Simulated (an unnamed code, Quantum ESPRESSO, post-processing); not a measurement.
# 1T-BiSCl, 1 layer: capacitance across a vacuum gap, part 4 of 5

How does the Fermi level of 1T-BiSCl, 1 layer move as charge is added against a counter-electrode?

Quantum ESPRESSO 7.5; plane-wave DFT, PBE, GBRV ultrasoft pseudopotentials; geometry by the unnamed code with PAW datasets.

So far. Step 6 (SCF with pw.x: charge 0.0216 e): The electrode's potential over the Fermi level goes from 5.763 to 7.659 eV, the far face's from 6.045 to 6.878 eV. The neutral sheet has a gap, in which the smearing places the Fermi level. Step 7 (Ground state: charge 0.0432 e): The electrode's potential over the Fermi level goes from 7.659 to 8.752 eV, the far face's from 6.878 to 6.902 eV.

## (8) Ground state: charge 0.0865 e

Contents of q5.in:

```
&control
  prefix = 'q5'
  outdir = './out'
  pseudo_dir = './pseudo'
  calculation = 'scf'
  tprnfor = .true.
/
&system
  ibrav = 0
  nat = 3
  ntyp = 3
  ecutwfc = 40
  ecutrho = 200
  occupations = 'smearing'
  smearing = 'fd'
  degauss = 0.004
  assume_isolated = 'esm'
  esm_bc = 'bc3'
  tot_charge = 0.0865
/
&electrons
  conv_thr = 1e-08
  mixing_beta = 0.4
  electron_maxstep = 120
  mixing_mode = 'local-TF'
  startingpot = 'file'
/
ATOMIC_SPECIES
  Cl  35.4500  cl_pbe_v1.4.uspp.F.UPF
  Bi  208.9804  bi_pbe_v1.uspp.F.UPF
  S   32.0600  s_pbe_v1.4.uspp.F.UPF
CELL_PARAMETERS angstrom
  4.07420961645554 0.00000000000000 0.00000000000000
  -2.03710480822777 3.52836902819335 -0.00000000000000
  0.00000000000000 -0.00000000000000 18.80923411790000
ATOMIC_POSITIONS crystal
  Cl  0.666666666667 0.333333333333 0.075064977460
  Bi  0.000000000000 0.000000000000 0.168490556555
  S   0.333333333333 0.666666666667 0.243927277216
K_POINTS automatic
  24 24 1 0 0 0
```

Run with:

```console
cp -r out/q4.save out/q5.save
OMP_NUM_THREADS=1 mpirun -n 4 pw.x -nk 4 -in q5.in > q5.out
```

What it wrote:

```text
[banner, memory and clock lines left out]
Program PWSCF v.7.5 starts
[...]
Message from routine setup:
[...]
number of electrons       =        27.91
     number of Kohn-Sham states=           18
     kinetic-energy cutoff     =      40.0000  Ry
     charge density cutoff     =     200.0000  Ry
[...]
number of k points=    61  Fermi-Dirac smearing, width (Ry)=  0.0040
[...]
Dense  grid:    87215 G-vectors     FFT dimensions: (  36,  36, 162)
[...]
The initial density is read from file :
[...]
negative rho (up, down):  6.144E-02 0.000E+00
     Starting wfcs are   17 randomized atomic wfcs +    1 random wfcs
[...]
negative rho (up, down):  6.172E-02 0.000E+00
[...]
estimated scf accuracy    <       0.06062181 Ry
[...]
negative rho (up, down):  6.214E-02 0.000E+00
[...]
estimated scf accuracy    <       0.02651268 Ry
[...]
negative rho (up, down):  6.073E-02 0.000E+00
[...]
estimated scf accuracy    <       0.00220777 Ry
[...]
negative rho (up, down):  6.060E-02 0.000E+00
[...]
estimated scf accuracy    <       0.00117747 Ry
[...]
negative rho (up, down):  6.056E-02 0.000E+00
[...]
estimated scf accuracy    <       0.00039513 Ry
[...]
negative rho (up, down):  6.050E-02 0.000E+00
[...]
estimated scf accuracy    <       0.00014270 Ry
[...]
negative rho (up, down):  6.049E-02 0.000E+00
[...]
estimated scf accuracy    <       0.00005964 Ry
[...]
negative rho (up, down):  6.070E-02 0.000E+00
[...]
estimated scf accuracy    <       0.00003485 Ry
[...]
negative rho (up, down):  6.085E-02 0.000E+00
[...]
estimated scf accuracy    <       0.00002332 Ry
[...]
negative rho (up, down):  6.135E-02 0.000E+00
[...]
estimated scf accuracy    <       0.00002354 Ry
[...]
negative rho (up, down):  6.141E-02 0.000E+00
[...]
estimated scf accuracy    <       0.00001181 Ry
[...]
negative rho (up, down):  6.142E-02 0.000E+00
[...]
estimated scf accuracy    <       0.00000765 Ry
[...]
negative rho (up, down):  6.143E-02 0.000E+00
[...]
estimated scf accuracy    <       0.00000063 Ry
[...]
negative rho (up, down):  6.146E-02 0.000E+00
[...]
estimated scf accuracy    <       0.00000075 Ry
[...]
negative rho (up, down):  6.158E-02 0.000E+00
[...]
estimated scf accuracy    <       0.00000029 Ry
[...]
negative rho (up, down):  6.158E-02 0.000E+00
[...]
estimated scf accuracy    <       0.00000008 Ry
[...]
negative rho (up, down):  6.161E-02 0.000E+00
[...]
estimated scf accuracy    <       0.00000003 Ry
[...]
negative rho (up, down):  6.162E-02 0.000E+00
[...]
the Fermi energy is   -10.9238 ev
!    total energy              =    -242.74898697 Ry
     estimated scf accuracy    <          9.7E-09 Ry
     smearing contrib. (-TS)   =      -0.00096859 Ry
     internal energy E=F+TS    =    -242.74801838 Ry
[...]
one-electron contribution =   -4167.87434563 Ry
     hartree contribution      =    2081.04562505 Ry
     xc contribution           =     -82.37085504 Ry
     ewald contribution        =    1926.45155724 Ry
     convergence has been achieved in  18 iterations
     negative rho (up, down):  6.162E-02 0.000E+00
[...]
Total force =     0.006365     Total SCF correction =     0.000445
[...]
```

Read from the output:

```
Fermi energy                                                   : -10.92 eV
vacuum line at the lower end of the cell, over the Fermi level : 6.915 eV
slope of the potential above                                   : 1.088 eV/Å
vacuum line at the upper end of the cell, over the Fermi level : 10.92 eV
```

The electrode's potential over the Fermi level goes from 8.752 to 10.923 eV, the far face's from 6.902 to 6.915 eV.

Gauss's law asks for a slope of 180.95 q/A = 1.089 eV/Å in the gap; the run gives 1.088.

Each curve counts from the Fermi level of its own run.

The potential energy (potential at -0.0432 e) oscillates, so the rows of the table below give means over windows of 1 Å about each position, cut where the curve ends. Its maxima inside the range that stand out by 2 % of the span (Å: eV): 2.1: -2.03, 4.1: -6.50, 6.3: 4.10. Its minima: 1.4: -8.39, 3.1: -15.1, 4.5: -8.44.

The runs together. Table of potential energy by z; means over each step:

| z (Å) | potential at -0.0432 e (eV) | potential at -0.0216 e (eV) | potential at 0 e (eV) | potential at 0.0216 e (eV) | potential at 0.0432 e (eV) | potential at 0.0865 e (eV) |
| --- | --- | --- | --- | --- | --- | --- |
| -9 | 5.04 | 5.14 | 6.04 | 6.88 | 6.90 | 6.91 |
| -8 | 5.04 | 5.14 | 6.04 | 6.88 | 6.90 | 6.91 |
| -7 | 5.04 | 5.14 | 6.04 | 6.88 | 6.90 | 6.91 |
| -6 | 5.04 | 5.14 | 6.04 | 6.88 | 6.90 | 6.91 |
| -5 | 5.04 | 5.14 | 6.04 | 6.88 | 6.90 | 6.91 |
| -4 | 5.04 | 5.14 | 6.04 | 6.88 | 6.90 | 6.91 |
| -3 | 5.04 | 5.14 | 6.04 | 6.88 | 6.90 | 6.91 |
| -2 | 5.04 | 5.14 | 6.04 | 6.88 | 6.90 | 6.91 |
| -1 | 5.03 | 5.13 | 6.03 | 6.86 | 6.89 | 6.90 |
| 0 | 4.60 | 4.70 | 5.61 | 6.44 | 6.46 | 6.48 |
| 1 | -2.63 | -2.53 | -1.63 | -0.799 | -0.776 | -0.765 |
| 2 | -4.28 | -4.19 | -3.29 | -2.46 | -2.43 | -2.42 |
| 3 | -12.3 | -12.2 | -11.2 | -10.4 | -10.4 | -10.4 |
| 4 | -8.24 | -8.13 | -7.22 | -6.38 | -6.35 | -6.33 |
| 5 | -3.25 | -3.10 | -2.15 | -1.29 | -1.23 | -1.14 |
| 6 | 3.77 | 4.06 | 5.15 | 6.15 | 6.35 | 6.72 |
| 7 | 3.88 | 4.40 | 5.74 | 6.98 | 7.43 | 8.29 |
| 8 | 3.37 | 4.16 | 5.76 | 7.28 | 7.99 | 9.39 |
| 9 | 2.89 | 3.92 | 5.76 | 7.52 | 8.47 | 10.4 |

## (9) Potential against charge, and the capacitance

Table of electrode's potential less the Fermi level by charge of the slab:

| charge of the slab (1e13 e/cm²) | electrode's potential less the Fermi level (eV) |
| --- | --- |
| -3.01 | 2.61 |
| -1.50 | 3.78 |
| 0.00 | 5.76 |
| 1.50 | 7.66 |
| 3.01 | 8.75 |
| 6.02 | 10.9 |

Slopes between neighbouring charges; a slope that includes zero charge spans the gap. The differential capacitance by charge of the slab:

| charge of the slab (1e13 e/cm²) | differential capacitance (μF/cm²) |
| --- | --- |
| -2.25 | 2.06 |
| -0.75 | 1.21 |
| 0.75 | 1.27 |
| 2.25 | 2.20 |
| 4.51 | 2.22 |

## (10) Self-consistent run: between two electrodes with a field of -0.004 Ry/bohr

bc2 puts electrodes at both ends of the cell; esm_efield times the cell length sets the bias between them, and the slab stays neutral.

bc2.in is the input of step 8 with these lines changed:

```diff
@@ -1,3 +1,3 @@
 &control
-  prefix = 'q5'
+  prefix = 'bc2'
   outdir = './out'
@@ -17,7 +17,7 @@
   assume_isolated = 'esm'
-  esm_bc = 'bc3'
-  tot_charge = 0.0865
+  esm_bc = 'bc2'
+  esm_efield = -0.004
 /
 &electrons
-  conv_thr = 1e-08
+  conv_thr = 1e-07
   mixing_beta = 0.4
@@ -25,3 +25,2 @@
   mixing_mode = 'local-TF'
-  startingpot = 'file'
 /
@@ -36,5 +35,5 @@
 ATOMIC_POSITIONS crystal
-  Cl  0.666666666667 0.333333333333 0.075064977460
-  Bi  0.000000000000 0.000000000000 0.168490556555
-  S   0.333333333333 0.666666666667 0.243927277216
+  Cl  0.666666666667 0.333333333333 -0.084431149878
+  Bi  0.000000000000 0.000000000000 0.008994429217
+  S   0.333333333333 0.666666666667 0.084431149878
 K_POINTS automatic
```

Run with:

```console
OMP_NUM_THREADS=1 mpirun -n 4 pw.x -nk 4 -in bc2.in > bc2.out
```

What it wrote:

```text
[banner, memory and clock lines left out]
Program PWSCF v.7.5 starts
[citation notice left out]

[...]
Message from routine setup:
[...]
bravais-lattice index     =            0
     lattice parameter (alat)  =       7.6991  a.u.
     unit-cell volume          =    1824.6732 (a.u.)^3
     number of atoms/cell      =            3
     number of atomic types    =            3
     number of electrons       =        28.00
     number of Kohn-Sham states=           18
     kinetic-energy cutoff     =      40.0000  Ry
     charge density cutoff     =     200.0000  Ry
     scf convergence threshold =      1.0E-07
     mixing beta               =       0.4000
     number of iterations used =            8  local-TF  mixing
     Exchange-correlation=  SLA  PW   PBX  PBC
                           (   1   4   3   4   0   0   0)

     Effective Screening Medium Method
     Boundary Conditions: Metal-Slab-Metal
     total charge in unit cell        =   0.0000
     field strength                   =  -0.0040 Ry/a.u.
     grid points for fit at edges     =        4

[...]
PseudoPot. # 1 for Cl read from file:
     ./pseudo/cl_pbe_v1.4.uspp.F.UPF
     Pseudo is Ultrasoft + core correction, Zval =  7.0
     Generated by new atomic code, or converted to UPF format
     Using radial grid of  909 points,  6 beta functions with:
                l(1) =   0
                l(2) =   0
                l(3) =   1
                l(4) =   1
                l(5) =   2
                l(6) =   2
     Q(r) pseudized with  8 coefficients,  rinner =    1.300   1.300   1.300
                                                       1.300   1.300

     PseudoPot. # 2 for Bi read from file:
     ./pseudo/bi_pbe_v1.uspp.F.UPF
     Pseudo is Ultrasoft + core correction, Zval = 15.0
     Generated by new atomic code, or converted to UPF format
     Using radial grid of  899 points,  6 beta functions with:
                l(1) =   0
                l(2) =   0
                l(3) =   1
                l(4) =   1
                l(5) =   2
                l(6) =   2
     Q(r) pseudized with  6 coefficients,  rinner =    1.000   1.000   1.000
                                                       1.000   1.000

     PseudoPot. # 3 for S  read from file:
     ./pseudo/s_pbe_v1.4.uspp.F.UPF
     Pseudo is Ultrasoft + core correction, Zval =  6.0
     Generated by new atomic code, or converted to UPF format
     Using radial grid of  907 points,  6 beta functions with:
                l(1) =   0
                l(2) =   0
                l(3) =   1
                l(4) =   1
                l(5) =   2
                l(6) =   2
     Q(r) pseudized with  8 coefficients,  rinner =    1.300   1.300   1.300
                                                       1.300   1.300

     atomic species   valence    mass     pseudopotential
     Cl                7.00    35.45000     Cl( 1.00)
     Bi               15.00   208.98040     Bi( 1.00)
     S                 6.00    32.06000     S ( 1.00)

      6 Sym. Ops. (no inversion) found

[...]
number of k points=    61  Fermi-Dirac smearing, width (Ry)=  0.0040
[...]
Dense  grid:    87215 G-vectors     FFT dimensions: (  36,  36, 162)

     Smooth grid:    62447 G-vectors     FFT dimensions: (  32,  32, 144)

     Check: negative core charge=   -0.000004

     Initial potential from superposition of free atoms

     starting charge      26.9999, renormalised to      28.0000

     negative rho (up, down):  6.433E-02 0.000E+00
     Starting wfcs are   17 randomized atomic wfcs +    1 random wfcs

     Self-consistent Calculation

     iteration #  1     ecut=    40.00 Ry     beta= 0.40
     Davidson diagonalization with overlap
     ethr =  1.00E-02,  avg # of iterations = 14.6

     negative rho (up, down):  6.192E-02 0.000E+00

     total energy              =    -242.85042890 Ry
     estimated scf accuracy    <       0.44931690 Ry

     iteration #  2     ecut=    40.00 Ry     beta= 0.40
[...]
negative rho (up, down):  6.726E-02 0.000E+00

[...]
total energy              =    -242.72931977 Ry
     estimated scf accuracy    <       0.26086349 Ry

     iteration #  3     ecut=    40.00 Ry     beta= 0.40
[...]
negative rho (up, down):  6.869E-02 0.000E+00

[...]
total energy              =    -242.78174896 Ry
     estimated scf accuracy    <       0.03910867 Ry

     iteration #  4     ecut=    40.00 Ry     beta= 0.40
[...]
c_bands:  1 eigenvalues not converged
     c_bands:  1 eigenvalues not converged
     c_bands:  1 eigenvalues not converged
     c_bands:  1 eigenvalues not converged
     c_bands:  1 eigenvalues not converged
     c_bands:  1 eigenvalues not converged
     c_bands:  1 eigenvalues not converged
     c_bands:  1 eigenvalues not converged
     c_bands:  1 eigenvalues not converged
     c_bands:  1 eigenvalues not converged
     c_bands:  1 eigenvalues not converged
[...]
negative rho (up, down):  6.942E-02 0.000E+00

[...]
total energy              =    -242.80637389 Ry
     estimated scf accuracy    <       0.03055238 Ry

     iteration #  5     ecut=    40.00 Ry     beta= 0.40
[...]
c_bands:  1 eigenvalues not converged
     c_bands:  1 eigenvalues not converged
     c_bands:  1 eigenvalues not converged
     c_bands:  1 eigenvalues not converged
     c_bands:  1 eigenvalues not converged
     c_bands:  1 eigenvalues not converged
     c_bands:  1 eigenvalues not converged
     c_bands:  1 eigenvalues not converged
     c_bands:  1 eigenvalues not converged
[...]
negative rho (up, down):  7.661E-02 0.000E+00

[...]
total energy              =    -242.79821535 Ry
     estimated scf accuracy    <       0.01645026 Ry

     iteration #  6     ecut=    40.00 Ry     beta= 0.40
[...]
c_bands:  1 eigenvalues not converged
     c_bands:  1 eigenvalues not converged
     c_bands:  1 eigenvalues not converged
[...]
negative rho (up, down):  7.500E-02 0.000E+00

[...]
total energy              =    -242.80154224 Ry
     estimated scf accuracy    <       0.00362860 Ry

[...]
iteration # 16     ecut=    40.00 Ry     beta= 0.40
[...]
c_bands:  1 eigenvalues not converged
[...]
negative rho (up, down):  6.089E-02 0.000E+00

[...]
total energy              =    -242.80493173 Ry
     estimated scf accuracy    <       0.00000023 Ry

     iteration # 17     ecut=    40.00 Ry     beta= 0.40
[...]
c_bands:  1 eigenvalues not converged
[...]
negative rho (up, down):  6.093E-02 0.000E+00

[...]
total energy              =    -242.80492638 Ry
     estimated scf accuracy    <       0.00000115 Ry

     iteration # 18     ecut=    40.00 Ry     beta= 0.40
[...]
negative rho (up, down):  6.094E-02 0.000E+00

[...]
total energy              =    -242.80492236 Ry
     estimated scf accuracy    <       0.00000040 Ry

     iteration # 19     ecut=    40.00 Ry     beta= 0.40
[...]
negative rho (up, down):  6.092E-02 0.000E+00

[...]
End of self-consistent calculation

          k = 0.0000 0.0000 0.0000 (  7865 PWs)   bands (ev):

   -30.1088 -30.0933 -30.0933 -30.0856 -30.0856 -22.1580 -20.2659 -15.7124
    -9.6281  -9.6087  -9.6087  -8.7577  -8.7577  -8.0954  -6.0476  -4.5308
    -4.5307  -1.8177

          k = 0.0000 0.0481 0.0000 (  7831 PWs)   bands (ev):

   -30.1085 -30.0934 -30.0927 -30.0859 -30.0856 -22.1498 -20.2547 -15.7294
    -9.7423  -9.6272  -9.5571  -8.8339  -8.7648  -8.0399  -5.9752  -4.5485
    -4.5031  -1.7920

[...]
the Fermi energy is    -6.8457 ev

!    total energy              =    -242.80492245 Ry
     estimated scf accuracy    <       0.00000010 Ry
     smearing contrib. (-TS)   =      -0.00000000 Ry
     internal energy E=F+TS    =    -242.80492244 Ry

     The total energy is F=E-TS. E is the sum of the following terms:
     one-electron contribution =   -2968.20396242 Ry
     hartree contribution      =    1484.48601952 Ry
     xc contribution           =     -82.42569664 Ry
     ewald contribution        =    1323.33871709 Ry

     convergence has been achieved in  19 iterations

     negative rho (up, down):  6.092E-02 0.000E+00

     Forces acting on atoms (cartesian axes, Ry/au):

     atom    1 type  1   force =     0.00000000    0.00000000   -0.00115562
     atom    2 type  2   force =     0.00000000    0.00000000    0.00243699
     atom    3 type  3   force =     0.00000000    0.00000000   -0.00117460

     Total force =     0.002942     Total SCF correction =     0.000658
     SCF correction compared to forces is large: reduce conv_thr to get better values

[...]
```

This step gave:

* Fermi energy: -6.846 eV
* slope of the potential below: 0.1560 eV/Å
* vacuum line at the lower end of the cell, over the Fermi level: 4.911 eV
* slope of the potential above: 0.1560 eV/Å
* vacuum line at the upper end of the cell, over the Fermi level: 6.846 eV

Electrostatic potential energy of an electron; zero at the Fermi level, which the smearing puts inside the gap. Table of potential energy, planar mean by z:

| z (Å) | potential energy, planar mean (eV) |
| --- | --- |
| -9.0 | 4.97 |
| -8.5 | 5.05 |
| -8.0 | 5.13 |
| -7.5 | 5.21 |
| -7.0 | 5.29 |
| -6.5 | 5.36 |
| -6.0 | 5.44 |
| -5.5 | 5.52 |
| -5.0 | 5.60 |
| -4.5 | 5.67 |
| -4.0 | 5.74 |
| -3.5 | 5.78 |
| -3.0 | 5.62 |
| -2.5 | 4.45 |
| -2.0 | -1.50 |
| -1.5 | -7.33 |
| -1.0 | -1.56 |
| -0.5 | -4.66 |
| 0.0 | -13.2 |
| 0.5 | -11.4 |
| 1.0 | -5.55 |
| 1.5 | -7.39 |
| 2.0 | -2.29 |
| 2.5 | 3.85 |
| 3.0 | 5.45 |
| 3.5 | 5.84 |
| 4.0 | 5.98 |
| 4.5 | 6.08 |
| 5.0 | 6.16 |
| 5.5 | 6.24 |
| 6.0 | 6.31 |
| 6.5 | 6.39 |
| 7.0 | 6.47 |
| 7.5 | 6.55 |
| 8.0 | 6.63 |
| 8.5 | 6.70 |
| 9.0 | 6.78 |

The set field of -0.103 V/Å over 18.8 Å is a bias of 1.93 V; the two ends of the cell differ by 1.93 eV. The slope in the vacuum is 0.156 eV/Å in size, more than the set field: the sheet's own dipole step, 0.28 eV at zero charge, adds to what the vacuum must drop, and the slab carries little of it.

(Continued in part 5 of 5.)

[Logs are printed without paths, hosts, clocks, repeated set-up lines and the standing remarks that a program may print on its own settings, such as how far it seeks lower states.]

[Hosts, paths, dates, database ids (printed as entryN), source tags and the programs' standing remarks are cut or masked in the printed files.]

[Maps of the electrostatic potential energy from the unnamed code leave out the sawtooth potential of an applied field or a dipole correction, so their vacuum need not be flat; planar profiles and work functions include it.]
